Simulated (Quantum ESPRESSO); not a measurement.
## NaMgBr3 (invented, perovskite type): band edges, effective masses and transport

Wanted: the gap, valleys, effective masses and constant-relaxation-time transport of NaMgBr3 (invented, perovskite type).

Main program and level: Quantum ESPRESSO 7.5; DFT PBE, scalar-relativistic, plane waves, GBRV ultrasoft pseudopotentials.

### Step 1. Set-up

It takes space group Pm-3m (No. 221, cubic). The conventional cell has a = 5.360 Å, b = 5.360 Å, c = 5.360 Å, α = 90.00°, β = 90.00°, γ = 90.00°. Na has 12 Br at 3.79 Å nearest. Nearest to Mg lie 6 Br at 2.68 Å. Nearest to Br lie 2 Mg at 2.68 Å. Farther neighbours and most contacts between anions are not listed.

### Step 2. A first look on a coarse mesh

A cheap first run: it tells metal from semiconductor and sets the mesh and the occupations of what follows.

probe.in

```
&control
   calculation = 'scf'
   prefix = 'x'
   outdir = './tmp'
   pseudo_dir = './pseudo'
   tprnfor = .true.
   tstress = .true.
   verbosity = 'high'
/
&system
   ibrav = 0
   nat = 5
   ntyp = 3
   ecutwfc = 45.0
   ecutrho = 270.0
   occupations = 'smearing'
   smearing = 'gaussian'
   degauss = 0.01
/
&electrons
   conv_thr = 1.0d-07
   mixing_beta = 0.7
   electron_maxstep = 100
/
ATOMIC_SPECIES
 Na     22.9898  Na.upf
 Mg     24.3050  Mg.upf
 Br     79.9040  Br.upf
CELL_PARAMETERS angstrom
     5.360000000    0.000000000    0.000000000
     0.000000000    5.360000000    0.000000000
     0.000000000    0.000000000    5.360000000
ATOMIC_POSITIONS crystal
 Na     0.000000000   0.000000000   0.000000000
 Mg     0.500000000   0.500000000   0.500000000
 Br     0.500000000   0.500000000   0.000000000
 Br     0.500000000   0.000000000   0.500000000
 Br     0.000000000   0.500000000   0.500000000
K_POINTS automatic
 4 4 4 0 0 0
```

Run with:

```console
OMP_NUM_THREADS=1 mpirun -n 4 pw.x -nk 4 -in probe.in > probe.out
```

What it wrote:

```text
Program PWSCF v.7.5

     This program is part of the open-source Quantum ESPRESSO suite
     for quantum simulation of materials; please cite
         "P. Giannozzi et al., J. Phys.:Condens. Matter 21 395502 (2009);
         "P. Giannozzi et al., J. Phys.:Condens. Matter 29 465901 (2017);
         "P. Giannozzi et al., J. Chem. Phys. 152 154105 (2020);
     in publications or presentations arising from this work. More details at

     Message from routine setup:
     using ibrav=0 with symmetry is DISCOURAGED, use correct ibrav instead

     G-vector sticks info
     --------------------
     sticks:   dense  smooth     PW     G-vecs:    dense   smooth      PW
     Sum        2217    1473    429                78013    42379    6667

     Using Slab Decomposition

     bravais-lattice index     =            0
     lattice parameter (alat)  =      10.1289  a.u.
     unit-cell volume          =    1039.1805 (a.u.)^3
     number of atoms/cell      =            5
     number of atomic types    =            3
     number of electrons       =        40.00
     number of Kohn-Sham states=           24
     kinetic-energy cutoff     =      45.0000  Ry
     charge density cutoff     =     270.0000  Ry
     scf convergence threshold =      1.0E-07
     mixing beta               =       0.7000
     number of iterations used =            8  plain     mixing
     Exchange-correlation=  SLA  PW   PBX  PBC
                           (   1   4   3   4   0   0   0)

     celldm(1)=  10.128932  celldm(2)=   0.000000  celldm(3)=   0.000000
     celldm(4)=   0.000000  celldm(5)=   0.000000  celldm(6)=   0.000000

     crystal axes: (cart. coord. in units of alat)
               a(1) = (   1.000000   0.000000   0.000000 )
               a(2) = (   0.000000   1.000000   0.000000 )
               a(3) = (   0.000000   0.000000   1.000000 )

     reciprocal axes: (cart. coord. in units 2 pi/alat)
               b(1) = (  1.000000  0.000000  0.000000 )
               b(2) = (  0.000000  1.000000  0.000000 )
               b(3) = (  0.000000  0.000000  1.000000 )

     PseudoPot. # 1 for Na read from file:
     ./pseudo/Na.upf
     Pseudo is Ultrasoft, Zval =  9.0
     Using radial grid of  819 points,  5 beta functions with:
                l(1) =   0
                l(2) =   0
                l(3) =   1
                l(4) =   1
                l(5) =   2
     Q(r) pseudized with  8 coefficients,  rinner =    1.250   1.250   1.250
                                                       1.250   1.250

     PseudoPot. # 2 for Mg read from file:
     ./pseudo/Mg.upf
     Pseudo is Ultrasoft, Zval = 10.0
     Using radial grid of  821 points,  7 beta functions with:
                l(1) =   0
                l(2) =   0
                l(3) =   0
                l(4) =   1
                l(5) =   1
                l(6) =   2
                l(7) =   2
     Q(r) pseudized with  8 coefficients,  rinner =    1.200   1.200   1.200
                                                       1.200   1.200

     PseudoPot. # 3 for Br read from file:
     ./pseudo/Br.upf
     Pseudo is Ultrasoft + core correction, Zval =  7.0
     Using radial grid of  879 points,  6 beta functions with:
                l(1) =   0
                l(2) =   0
                l(3) =   1
                l(4) =   1
                l(5) =   2
                l(6) =   2
     Q(r) pseudized with  8 coefficients,  rinner =    1.100   1.100   1.100
                                                       1.100   1.100

     atomic species   valence    mass     pseudopotential
     Na                9.00    22.98980     Na( 1.00)
     Mg               10.00    24.30500     Mg( 1.00)
     Br                7.00    79.90400     Br( 1.00)

     48 Sym. Ops., with inversion, found

                                    s                        frac. trans.

      isym =  1     identity

 cryst.   s( 1) = (     1          0          0      )
                  (     0          1          0      )
                  (     0          0          1      )

 cart.    s( 1) = (  1.0000000  0.0000000  0.0000000 )
                  (  0.0000000  1.0000000  0.0000000 )
                  (  0.0000000  0.0000000  1.0000000 )

      isym =  2     180 deg rotation - cart. axis [0,0,1]

 cryst.   s( 2) = (    -1          0          0      )
                  (     0         -1          0      )
                  (     0          0          1      )

 cart.    s( 2) = ( -1.0000000  0.0000000  0.0000000 )
                  (  0.0000000 -1.0000000  0.0000000 )
                  (  0.0000000  0.0000000  1.0000000 )

      isym =  3     180 deg rotation - cart. axis [0,1,0]

 cryst.   s( 3) = (    -1          0          0      )
                  (     0          1          0      )
                  (     0          0         -1      )

 cart.    s( 3) = ( -1.0000000  0.0000000  0.0000000 )
                  (  0.0000000  1.0000000  0.0000000 )
                  (  0.0000000  0.0000000 -1.0000000 )

      isym =  4     180 deg rotation - cart. axis [1,0,0]

 cryst.   s( 4) = (     1          0          0      )
                  (     0         -1          0      )
                  (     0          0         -1      )

 cart.    s( 4) = (  1.0000000  0.0000000  0.0000000 )
                  (  0.0000000 -1.0000000  0.0000000 )
                  (  0.0000000  0.0000000 -1.0000000 )

      isym =  5     180 deg rotation - cart. axis [1,1,0]

 cryst.   s( 5) = (     0          1          0      )
[...]
cart.    s( 5) = (  0.0000000  1.0000000  0.0000000 )
[...]
isym =  6     180 deg rotation - cart. axis [1,-1,0]

 cryst.   s( 6) = (     0         -1          0      )
[...]
cart.    s( 6) = (  0.0000000 -1.0000000  0.0000000 )
[...]
isym =  7      90 deg rotation - cart. axis [0,0,-1]

 cryst.   s( 7) = (     0         -1          0      )
[...]
cart.    s( 7) = (  0.0000000  1.0000000  0.0000000 )
[...]
isym =  8      90 deg rotation - cart. axis [0,0,1]

 cryst.   s( 8) = (     0          1          0      )
[...]
cart.    s( 8) = (  0.0000000 -1.0000000  0.0000000 )
[...]
isym =  9     180 deg rotation - cart. axis [1,0,1]

 cryst.   s( 9) = (     0          0          1      )
[...]
cart.    s( 9) = (  0.0000000  0.0000000  1.0000000 )
[...]
isym = 10     180 deg rotation - cart. axis [-1,0,1]

 cryst.   s(10) = (     0          0         -1      )
[...]
-73.4586 -49.9994 -40.2205 -40.2205 -40.2205 -21.8984 -21.8983 -21.8983
   -11.9777 -11.4502 -11.3584  -1.2533  -1.2254  -1.2254   0.4940   0.7068
     0.7068   0.7849   1.0622   1.0622   5.2412   5.5058   8.3335   8.9348

     occupation numbers
     1.0000   1.0000   1.0000   1.0000   1.0000   1.0000   1.0000   1.0000
     1.0000   1.0000   1.0000   1.0000   1.0000   1.0000   1.0000   1.0000
     1.0000   1.0000   1.0000   1.0000   0.0000   0.0000   0.0000   0.0000

          k = 0.0000 0.0000-0.5000 (  5294 PWs)   bands (ev):

   -73.4586 -49.9994 -40.2205 -40.2205 -40.2205 -21.8985 -21.8983 -21.8983
   -11.8428 -11.5896 -11.3557  -1.0721  -1.0721  -1.0678  -0.0991   0.4459
     0.4459   0.6881   1.0495   1.0495   6.4893   6.6259   7.2106   9.5551

     occupation numbers
     1.0000   1.0000   1.0000   1.0000   1.0000   1.0000   1.0000   1.0000
[...]
k = 0.0000 0.2500 0.2500 (  5287 PWs)   bands (ev):

[...]
occupation numbers
[...]
k = 0.0000 0.2500-0.5000 (  5320 PWs)   bands (ev):

[...]
occupation numbers
[...]
k = 0.0000-0.5000-0.5000 (  5280 PWs)   bands (ev):

[...]
occupation numbers
[...]
k = 0.2500 0.2500 0.2500 (  5286 PWs)   bands (ev):

[...]
occupation numbers
[...]
k = 0.2500 0.2500-0.5000 (  5302 PWs)   bands (ev):

[...]
occupation numbers
[...]
k = 0.2500-0.5000-0.5000 (  5292 PWs)   bands (ev):

[...]
occupation numbers
[...]
1.0000   1.0000   1.0000   1.0000   1.0000   1.0000   1.0000   1.0000
     1.0000   1.0000   1.0000   1.0000   0.0000   0.0000   0.0000   0.0000

          k =-0.5000-0.5000-0.5000 (  5400 PWs)   bands (ev):

   -73.4586 -49.9994 -40.2206 -40.2206 -40.2206 -21.8985 -21.8985 -21.8985
   -11.5722 -11.5722 -11.5722  -3.0032  -0.6335  -0.6335  -0.6335   0.5609
     0.5609   1.6451   1.6451   1.6451   5.5530   7.4494   7.4494   7.4494

     occupation numbers
     1.0000   1.0000   1.0000   1.0000   1.0000   1.0000   1.0000   1.0000
     1.0000   1.0000   1.0000   1.0000   1.0000   1.0000   1.0000   1.0000
     1.0000   1.0000   1.0000   1.0000   0.0000   0.0000   0.0000   0.0000

     the Fermi energy is     2.8780 ev

!    total energy              =    -361.71427019 Ry
     estimated scf accuracy    <          3.0E-09 Ry
     smearing contrib. (-TS)   =      -0.00000000 Ry
     internal energy E=F+TS    =    -361.71427019 Ry

     The total energy is F=E-TS. E is the sum of the following terms:
     one-electron contribution =    -219.85647388 Ry
     hartree contribution      =     116.67874940 Ry
     xc contribution           =    -109.78166405 Ry
     ewald contribution        =    -148.75488166 Ry

     convergence has been achieved in   7 iterations

     Forces acting on atoms (cartesian axes, Ry/au):

     atom    1 type  1   force =     0.00000000    0.00000000    0.00000000
     atom    2 type  2   force =     0.00000000    0.00000000    0.00000000
     atom    3 type  3   force =     0.00000000    0.00000000    0.00000000
     atom    4 type  3   force =     0.00000000    0.00000000    0.00000000
     atom    5 type  3   force =     0.00000000    0.00000000    0.00000000
     The non-local contrib.  to forces
     atom    1 type  1   force =     0.00000000    0.00000000    0.00000000
     atom    2 type  2   force =     0.00000000    0.00000000    0.00000000
     atom    3 type  3   force =     0.00000000    0.00000000    0.00000000
     atom    4 type  3   force =     0.00000000    0.00000000    0.00000000
     atom    5 type  3   force =     0.00000000    0.00000000    0.00000000
     The ionic contribution  to forces
     atom    1 type  1   force =    -0.00000000   -0.00000000   -0.00000000
     atom    2 type  2   force =     0.00000000    0.00000000    0.00000000
     atom    3 type  3   force =     0.00000000    0.00000000   -0.00000000
     atom    4 type  3   force =     0.00000000   -0.00000000    0.00000000
     atom    5 type  3   force =    -0.00000000    0.00000000    0.00000000
     The local contribution  to forces
     atom    1 type  1   force =     0.00000000    0.00000000    0.00000000
[...]
The core correction contribution to forces
[...]
The Hubbard contrib.    to forces
[...]
atom    3 type  3   force =     0.00000000    0.00000000    0.00000000
     atom    4 type  3   force =     0.00000000    0.00000000    0.00000000
     atom    5 type  3   force =     0.00000000    0.00000000    0.00000000
     The SCF correction term to forces
     atom    1 type  1   force =     0.00000000   -0.00000000    0.00000000
     atom    2 type  2   force =     0.00000000    0.00000000    0.00000000
     atom    3 type  3   force =     0.00000000    0.00000000    0.00000000
     atom    4 type  3   force =     0.00000000   -0.00000000    0.00000000
     atom    5 type  3   force =    -0.00000000    0.00000000    0.00000000

     Total force =     0.000000     Total SCF correction =     0.000000

     Computing stress (Cartesian axis) and pressure

          total   stress  (Ry/bohr**3)                   (kbar)     P=       -6.79
  -0.00004615   0.00000000   0.00000000           -6.79        0.00        0.00
   0.00000000  -0.00004615   0.00000000            0.00       -6.79        0.00
   0.00000000   0.00000000  -0.00004615            0.00        0.00       -6.79

     kinetic stress (kbar)   5598.57      0.00      0.00
                                0.00   5598.57      0.00
                                0.00      0.00   5598.57

     local   stress (kbar)   4950.28     -0.00     -0.00
                               -0.00   4950.28      0.00
                               -0.00      0.00   4950.28

     nonloc. stress (kbar)  -6539.19      0.00      0.00
                                0.00  -6539.19      0.00
                                0.00      0.00  -6539.19

     hartree stress (kbar)   5505.63      0.00      0.00
                                0.00   5505.63     -0.00
                                0.00     -0.00   5505.63

     exc-cor stress (kbar)   6224.46     -0.00     -0.00
                               -0.00   6224.46     -0.00
                               -0.00     -0.00   6224.46

     corecor stress (kbar)  -8727.35     -0.00      0.00
                               -0.00  -8727.35     -0.00
                                0.00     -0.00  -8727.35

     ewald   stress (kbar)  -7019.18     -0.00     -0.00
                               -0.00  -7019.18     -0.00
                               -0.00     -0.00  -7019.18

     hubbard stress (kbar)      0.00      0.00      0.00
                                0.00      0.00      0.00
                                0.00      0.00      0.00

     DFT-D   stress (kbar)      0.00      0.00      0.00
[...]
XDM     stress (kbar)      0.00      0.00      0.00
[...]
dft-nl  stress (kbar)      0.00      0.00      0.00
                                0.00      0.00      0.00
                                0.00      0.00      0.00

     TS-vdW  stress (kbar)      0.00      0.00      0.00
                                0.00      0.00      0.00
                                0.00      0.00      0.00

     MDB     stress (kbar)      0.00      0.00      0.00
                                0.00      0.00      0.00
                                0.00      0.00      0.00

     3D-RISM stress (kbar)      0.00      0.00      0.00
                                0.00      0.00      0.00
                                0.00      0.00      0.00

     Writing all to output data dir ./tmp/x.save/ :
     XML data file, charge density, pseudopotentials, collected wavefunctions

   JOB DONE.
```

Elapsed: 12 s, on 4 MPI ranks of Arm Neoverse V1, shared host; peak memory 0.19 GiB; 47 s of CPU time.

A gap read on the k-mesh alone can miss the band edges.

Numbers from this step:

```yaml
free_energy: -4921.3734 eV
energy_per_atom: -984.2747 eV
volume_per_atom: 30.80 Å³
pressure: -0.6790 GPa
gap_on_the_ground_state_mesh: 2.637 eV
```

The cell starts near rest (-0.7 GPa), and the mesh shows a gap of 2.64 eV.

[end of part 1 of 6]

[Launcher and loader lines and one remark on files are left out of these logs.]

[Logs are printed without paths, hosts, clocks, repeated set-up lines and the standing remarks that a program may print on its own settings, such as how far it seeks lower states.]

[Hosts, paths, dates, database ids (printed as entryN), source tags and the programs' standing remarks are cut or masked in the printed files.]
